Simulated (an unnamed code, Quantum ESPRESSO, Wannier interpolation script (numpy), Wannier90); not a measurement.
# free-standing triangular Re monolayer, spacing 2.74 A: intrinsic Hall effects, part 3 of 3

Aim: the intrinsic anomalous Hall and Nernst conductivities of free-standing triangular Re monolayer, spacing 2.74 A, and how far they are converged.

Quantum ESPRESSO and Wannier90; PBE, plane waves, spinors with spin–orbit coupling; Wannier interpolation.

So far. Step 2 (SCF on spinors): The largest moment ends at 0.25 μB, far under the largest typed one.

**9. Interpolation on dense meshes**

Level of this step: Wannier interpolation of PBE plane-wave DFT on spinors with spin-orbit coupling, PseudoDojo norm-conserving fully relativistic potentials; rigid bands, intrinsic parts; majority spin along the axis (Wannier interpolation script (numpy)).

The Berry curvature peaks sharply where spin–orbit coupling splits states near the Fermi energy, so the sum is repeated on finer meshes, and a temperature smooths the occupation step.

A script takes Wannier90's subspace and gauge as they are, with no iterations of its own, and reads the exact spin matrices. Pairs of states closer than 0.02 eV are damped in the spin and orbital sums (the key broadening serves the optics alone). Meshes are rounded to multiples of the Wannier mesh, and the results are averaged over the point group, which imposes its zeros and equalities. The key l_leaves_out drops the listed p shells from the orbital operator. The cell holds 14.0 Å along the normal, vacuum included. Logs give S/cm of that cell; tables and results give the sheet's conductance, and components with a current or field along the normal have no meaning. The axis is that of the majority spin, which the programs print as a positive magnetization.

berry.in reads:

```
seed = w
model = wannier90
reduce_mesh = true
fermi_energy = -0.74251
temperature = 200
threads = 2
electrons = 7
moments = -0.000 0.000 0.248
meshes = 66 66 1  150 150 1  222 222 1
outer_window = -7.72 30.6
frozen_window = -7.72 2.26
l_leaves_out = 2  # p shells of the metals
broadening = 0.1
plane = -0.5 -0.5 -0.0  1 0 0  0 1 0
plane_points = 61
node_window = 0.2
node_mesh = 14
```

The run is started by

```
$ python berry.py berry.in
```

What it wrote:

```text
Wannier interpolation of Berry-phase quantities

 bands 81, functions 18, k-points 36 (6 6 1), neighbours 8
 states in the outer window: 60 to 80; frozen: 10 to 14
 subspace: Omega_I = 18.5872 A^2 [...]; least singular value of the projections 6.51e-02; [...]; share on the trial orbitals 0.9844
 total spread 30.9233 A^2
   n      centre (A)                     spread (A^2)
   1    0.0000    0.0000    7.0000     2.1832
   2    0.0000    0.0000    7.0000     2.2004
   3    0.0000    0.0000    7.0000     2.4616
   4    0.0000    0.0000    7.0000     2.4855
   5    0.0000    0.0000    7.0000     2.6774
   6    0.0000    0.0000    7.0000     2.6985
[...]
sums are averaged over 24 operations of the point group (12 with time reversal)
 Fermi level of the model for 7 electrons at 200 K: -0.6890 eV (+54 meV from the typed one)
 model ready after 1 s

 anomalous Hall conductivity at the Fermi level (S/cm)
   mesh            T = 0: yz          zx          xy    |  T: yz          zx          xy       seconds   points summed
   66   66    1          0.0         0.0       -48.1  |         0.0         0.0       -84.6       1.1      4356
  150  150    1          0.0         0.0       -59.0  |         0.0         0.0       -75.0       0.6      2340
  222  222    1          0.0         0.0       -46.9  |         0.0         0.0       -72.6       1.2      4788
 mesh 66 66 1: spin Hall z:xy x:yz y:zx     220.6      14.0      98.7; orbital    1301.8    -302.5     385.7; Nernst   0.000   0.000  -2.582
 mesh 150 150 1: spin Hall z:xy x:yz y:zx     221.1      13.5      98.7; orbital    1301.6    -302.0     388.4; Nernst   0.000   0.000  -2.473
 mesh 222 222 1: spin Hall z:xy x:yz y:zx     219.5      13.7      98.2; orbital    1300.9    -302.1     387.0; Nernst   0.000   0.000  -2.488
 largest part removed by the averaging on the shifted mesh 66 66 1 (noise of model and mesh): ahc 0, shc 1, ohc 6

 at the Fermi level, T = 200 K: states below 7.000, density of states 2.528 /eV a cell
 anomalous Nernst conductivity yz zx xy (A/(m K)):     0.000     0.000    -2.488
 plasma energies xx yy zz (eV):    4.933    4.933    0.000
 spin moment of the model (muB):    0.000    0.000    0.385
 orbital moment about the atoms (muB):   0.0000   0.0000  -0.0145
 spin Hall conductivity ((hbar/e) S/cm); rows current, columns field
   x         0.0        0.0        0.0
             0.0        0.0       13.7
             0.0      -98.2        0.0
   y         0.0        0.0      -13.7
             0.0        0.0        0.0
            98.2        0.0        0.0
   z         0.0      219.5        0.0
          -219.5        0.0        0.0
             0.0        0.0        0.0
 orbital (atom-centred) Hall conductivity ((hbar/e) S/cm); rows current, columns field
   x         0.0        0.0        0.0
             0.0        0.0     -302.1
             0.0     -387.0        0.0
   y         0.0        0.0      302.1
             0.0        0.0        0.0
           387.0        0.0        0.0
   z         0.0     1300.9        0.0
         -1300.9        0.0        0.0
             0.0        0.0        0.0
[...]
curvature map on 61 x 61 points: largest |Omega| x y z (A^2)        0.0        0.0      110.3

 touching points of neighbouring bands within 0.2 eV: 9 found (0 s; the search isn't exhaustive)
    k (fractional)              lower band  E-EF (eV)  Chern number
   0.2154   0.3091   0.0000        7      -0.169 line or unresolved
   0.3091   0.2154   0.0000        7      -0.169 line or unresolved
  -0.3178  -0.2119   0.0000        7      -0.158 line or unresolved
  -0.2119  -0.3178   0.0000        7      -0.158 line or unresolved
  -0.1354   0.0281   0.0000        9      -0.046 line or unresolved
   0.0281  -0.1353   0.0000        9      -0.046 line or unresolved
   0.1417  -0.0595   0.0000        9      -0.040 line or unresolved
  -0.0593   0.1417   0.0000        9      -0.040 line or unresolved
   0.0708   0.0714   0.0000        9      -0.039 line or unresolved

 done after 5 s
```

Elapsed: 5 s, on 2 threads of Arm Neoverse V2, shared host; peak memory 0.2 GiB.

Counting electrons on the dense mesh moves the Fermi energy by +54 meV from the typed one; the mesh and smearing of the self-consistent run and the miss of the model all enter. All sums of the script use the moved value.

The model follows the run's bands within 1.5 eV of the Fermi energy to 21 meV r.m.s. and 95 meV at worst, inside the 50 and 400 meV that were set as limits.

On the meshes from coarse to fine the Hall conductance at 200 K reads -0.306, -0.271 and -0.263 e²/h. The last step changes it by about 3 %.

On the meshes from coarse to fine the spin Hall component z:xy at 200 K reads 0.797, 0.799 and 0.793 (hbar/e) e²/h. The last step changes it by under 1 %, so at the Fermi energy the sum has settled for this model.

T = 200 K, mesh [222, 222, 1]. The anomalous Hall conductivity, xy by shift of the Fermi energy, zero at the neutral filling:

shift of the Fermi energy (eV), anomalous Hall conductivity, xy (e²/h) and a bar from the least value:
```
    -1.50       1.55 #####################
    -1.40       0.82 ###############
    -1.30      -0.28 ########
    -1.20       0.36 ############
    -1.10      -0.18 #########
    -1.00      -0.17 #########
    -0.90      -0.45 #######
    -0.80      -0.70 #####
    -0.65      -0.30 ########
    -0.55      -0.23 ########
    -0.45      -0.33 ########
    -0.35      -0.61 ######
    -0.25      -0.70 #####
    -0.15      -0.85 ####
    -0.05      -1.44 
     0.00      -0.26 ########
     0.05       0.46 #############
     0.15       1.22 ##################
     0.25       1.88 #######################
     0.35       2.43 ###########################
     0.45       1.86 #######################
     0.55       0.90 ################
     0.65       0.27 ############
     0.80      -0.14 #########
     0.90      -0.67 #####
     1.00      -0.62 ######
     1.10      -0.40 #######
     1.20      -0.51 ######
     1.30      -1.09 ##
     1.40      -0.33 ########
     1.50       2.94 ##############################
```

Bands and moments of 0 K. Anomalous Nernst conductivity, xy against T:

```csv
T (K),"anomalous Nernst conductivity, xy (nA/K)"
50,-0.777
100,-1.61
150,-2.59
200,-3.48
300,-4.58
400,-5.01
500,-5.16
```

T = 200 K, mesh [222, 222, 1]. The spin Hall conductivity, z:xy by shift of the Fermi energy, zero at the neutral filling:

| shift of the Fermi energy (eV) | spin Hall conductivity, z:xy ((hbar/e) e²/h) |
| --- | --- |
| -1.50 | -0.815 |
| -1.40 | -1.02 |
| -1.30 | -1.70 |
| -1.20 | -1.36 |
| -1.10 | -1.32 |
| -1.00 | -1.21 |
| -0.90 | -1.11 |
| -0.80 | -1.03 |
| -0.65 | -1.00 |
| -0.55 | -0.923 |
| -0.45 | -0.765 |
| -0.35 | -0.468 |
| -0.25 | -0.01 |
| -0.15 | 0.582 |
| -0.05 | 0.833 |
| 0.00 | 0.793 |
| 0.05 | 0.753 |
| 0.15 | 0.818 |
| 0.25 | 1.01 |
| 0.35 | 1.14 |
| 0.45 | 0.855 |
| 0.55 | 0.493 |
| 0.65 | 0.239 |
| 0.80 | -0.193 |
| 0.90 | -0.664 |
| 1.00 | -0.807 |
| 1.10 | -0.69 |
| 1.20 | -0.697 |
| 1.30 | -0.868 |
| 1.40 | -0.887 |
| 1.50 | -0.817 |

Sign(Ω) log10(1 + |Ω|/Å²), Ω along z of the filled states over k along [1.0, 0.0, 0.0] and k along [0.0, 1.0, 0.0].

Values, 12 rows by 16 columns, each cell a mean:
```
 0.01  0.09  0.25 -0.66 -0.66 -0.36  0.26  0.06  0.01  0.03  0.15 -0.79 -0.73 -0.04 -0.06  0.00
 0.49  0.25 -0.21 -0.26  0.00  0.00 -0.24 -0.10  0.12  0.36  0.25 -0.57 -0.22 -0.27 -0.57  0.36
-0.81 -0.43 -0.22  0.05  0.05  0.03  0.04  0.02 -0.18 -0.35 -0.63 -0.77 -0.38 -0.17 -0.34 -0.84
-0.74 -0.23  0.12  0.04  0.04  0.09  0.16  0.12  0.05  0.05  0.03 -0.42 -0.76 -0.49 -0.62 -0.67
 0.11 -0.26  0.08  0.02  0.04  0.45  0.30  0.22  0.33  0.12  0.03  0.07 -0.36  0.35 -0.05  0.31
 0.06  0.07 -0.23  0.05  0.05  0.43 -0.08 -0.05 -0.07  0.26  0.20  0.04 -0.08 -0.08  0.09  0.00
 0.00  0.09 -0.08 -0.08  0.04  0.20  0.26 -0.07 -0.05 -0.08  0.43  0.05  0.05 -0.23  0.07  0.06
 0.31 -0.05  0.35 -0.36  0.07  0.03  0.12  0.33  0.22  0.30  0.45  0.04  0.02  0.08 -0.26  0.11
-0.67 -0.62 -0.49 -0.76 -0.42  0.03  0.05  0.05  0.12  0.16  0.09  0.04  0.04  0.12 -0.23 -0.74
-0.84 -0.34 -0.17 -0.38 -0.77 -0.63 -0.35 -0.18  0.02  0.04  0.03  0.05  0.05 -0.22 -0.43 -0.81
 0.36 -0.57 -0.27 -0.22 -0.57  0.25  0.36  0.12 -0.10 -0.24  0.00  0.00 -0.26 -0.21  0.25  0.49
 0.00 -0.06 -0.04 -0.73 -0.79  0.15  0.03  0.01  0.06  0.26 -0.36 -0.66 -0.66  0.25  0.09  0.01
```
Columns: k along [1.0, 0.0, 0.0] from -0.5 to 0.5; rows upwards: k along [0.0, 1.0, 0.0] from -0.5 to 0.5.

**10. Spin Hall conductivity by postw90**

postw90 gives one component by its own formula, as a check of size and sign.

w.win reads:

```
(the same file with)
berry = true
berry_task = shc
shc_method = qiao
berry_kmesh = 66 66 1
shc_alpha = 1
shc_beta = 2
shc_gamma = 3
kubo_adpt_smr = false
kubo_smr_fixed_en_width = 0.02
fermi_energy_min = -1.7425
fermi_energy_max = 0.2575
fermi_energy_step = 0.1
```

The run is started by

```
$ OMP_NUM_THREADS=1 mpirun -n 2 postw90.x w > shc.out
```

What it wrote:

```text
[excerpt: banners, tables of k-points and intermediate centres left out]
                                    SYSTEM
                                    ------
                              Lattice Vectors (Ang)
                    a_1     2.740000   0.000000   0.000000
                    a_2    -1.370000   2.372910   0.000000
                    a_3     0.000000   0.000000  14.000000
                   Unit Cell Volume:      91.02483  (Ang^3)
                        Reciprocal-Space Vectors (Ang^-1)
                    b_1     2.293133   1.323941  -0.000000
                    b_2     0.000000   2.647882   0.000000
                    b_3     0.000000  -0.000000   0.448799
 *----------------------------------------------------------------------------*
 |   Site       Fractional Coordinate          Cartesian Coordinate (Ang)     |
 +----------------------------------------------------------------------------+
 | re   1   0.00000   0.00000   0.50000   |    0.00000   0.00000   7.00000    |
 *----------------------------------------------------------------------------*
 *-------------------------------- POSTW90 -----------------------------------*
 |  Number of Wannier Functions               :                18             |
 |  Number of electrons per state             :                 1             |
 |  Scissor shift applied to conduction bands :             0.000             |
 |  Number of valence bands                   :       not defined             |
 |  Fermi energy     :      21 steps from   -1.742 to    0.258 eV             |
 |  Output verbosity (1=low, 5=high)          :                 1             |
 |  Timing Level (1=low, 5=high)              :                 1             |
 |  Optimisation (0=memory, 3=speed)          :                 3             |
[... cut ...]
 | Completeness relation is fully satisfied [Eq. (B1), PRB 56, 12847 (1997)]  |
 +----------------------------------------------------------------------------+
 |                  b_k Vectors (Ang^-1) and Weights (Ang^2)                  |
 |                  ----------------------------------------                  |
 |            No.         b_k(x)      b_k(y)      b_k(z)        w_b           |
 |            ---        --------------------------------     --------        |
 +----------------------------------------------------------------------------+
 |                           b_k Directions (Ang^-1)                          |
 |                           -----------------------                          |
 |            No.           x           y           z                         |
 |            ---        --------------------------------                     |
 +----------------------------------------------------------------------------+
 Reading restart information from file w.chk :
 written on   at 20:40:12 ... done
 Reading overlaps from w.mmn in get_AA_R
 Computed and read Wannier centres different. This can happen for guiding_centres=T
 Reading spin matrices from w.spn in get_SS_R : Created
 Reading spin matrices from w.spn in get_SHC_R : Created
 Reading overlaps from w.mmn in get_SHC_R
 Properties calculated in module  b e r r y
   * Spin Hall Conductivity
     Qiao's SHC (Phys.Rev.B 98.214402)
     Fermi energy scan
 Calculation started
 Interpolation grid: 66 66 1
 Using fixed smearing
       fixed smearing width    0.020 eV
 Output data files related to Spin Hall conductivity:
   * w-shc-fermiscan.dat
 All done: postw90 exiting
```

T = 0 K, mesh [66, 66, 1]. The spin Hall conductivity, z:xy by shift of the Fermi energy, zero at the Fermi energy typed for the model:

```
shift of the Fermi energy (eV)  spin Hall conductivity, z:xy ((hbar/e) e²/h)
                        -1.000                                         -1.26
                        -0.900                                         -1.05
                        -0.800                                         -1.14
                        -0.700                                        -0.955
                        -0.600                                        -0.938
                        -0.500                                        -0.955
                        -0.400                                        -0.705
                        -0.300                                        -0.451
                        -0.200                                        -0.047
                        -0.100                                          0.67
                         0.000                                         0.918
                         0.100                                         0.848
                         0.200                                         0.837
                         0.300                                          1.19
                         0.400                                          1.22
                         0.500                                         0.979
                         0.600                                         0.542
                         0.700                                         0.313
                         0.800                                        -0.019
                         0.900                                         -0.31
                         1.000                                        -0.857
```

The scan is centred on the Fermi energy typed for the model. At zero temperature and on this coarse mesh it is a rough check: at zero shift it gives 0.918 against 0.793 from the script's dense sum, whose Fermi energy is moved by +54 meV.

**11. Size in conductance quanta**

The log gives -72.6 S/cm for a cell 14.00 Å high. A sheet's conductance is that value times the height: -72.6 S/cm × 14.00×10⁻⁸ cm = -1.017×10⁻⁵ S. One quantum is e²/h = 3.874×10⁻⁵ S, so the sheet carries -0.263 e²/h, whatever the vacuum.

**12. What came out**

```json
{
  "state": "ferromagnetic",
  "anomalous Hall conductivity at 200 K, σ_xy": "-0.263 e²/h",
  "anomalous Nernst conductivity at 200 K, α_xy": "-3.48 nA/K",
  "spin Hall conductivity z:xy (spin:current,field) at 200 K": "0.793 (hbar/e) e²/h",
  "Wannier functions": "18, miss along the path 21 meV r.m.s. near the Fermi energy"
}
```

What this shows: At 200 K the intrinsic Hall conductivity of the sheet is -0.263 e²/h. The spin Hall conductivity z:xy is 0.793 (hbar/e) e²/h. A shift of the Fermi energy by ±0.1 eV moves the largest component between -1.55 and 0.911 e²/h, so doping, disorder or another functional can change it much. The curve is so steep there that the model's miss of 21 meV alone stands for about 0.39 e²/h. The curvature on the map reaches about 110 Å². In the results only the spin Hall component with the spin along the moments is given; where spin–orbit splittings are small, it also hangs on the damping of close pairs (0.02 eV here). Only the intrinsic part is computed; wherever there are carriers, scattering adds side-jump and skew parts of either sign. The moments ended far under the typed ones, so the state and its Hall response may hang strongly on the settings. The atoms were not relaxed.

[Logs and program files are shortened in this print: banners, set-up blocks, solver, clock and traceback lines can be left out without a mark of their own.]

[Logs are printed without paths, hosts, clocks, repeated set-up lines and the standing remarks that a program may print on its own settings, such as how far it seeks lower states.]

[Hosts, paths, dates, database ids (printed as entryN), source tags and the programs' standing remarks are cut or masked in the printed files.]

[Where a cell is said to come from a database of computed structures, the database is the Materials Project.]

[Lattice constants of own cells that a recipe calls measured were typed without a cited source.]

[This study's Quantum ESPRESSO runs used version 7.5.]
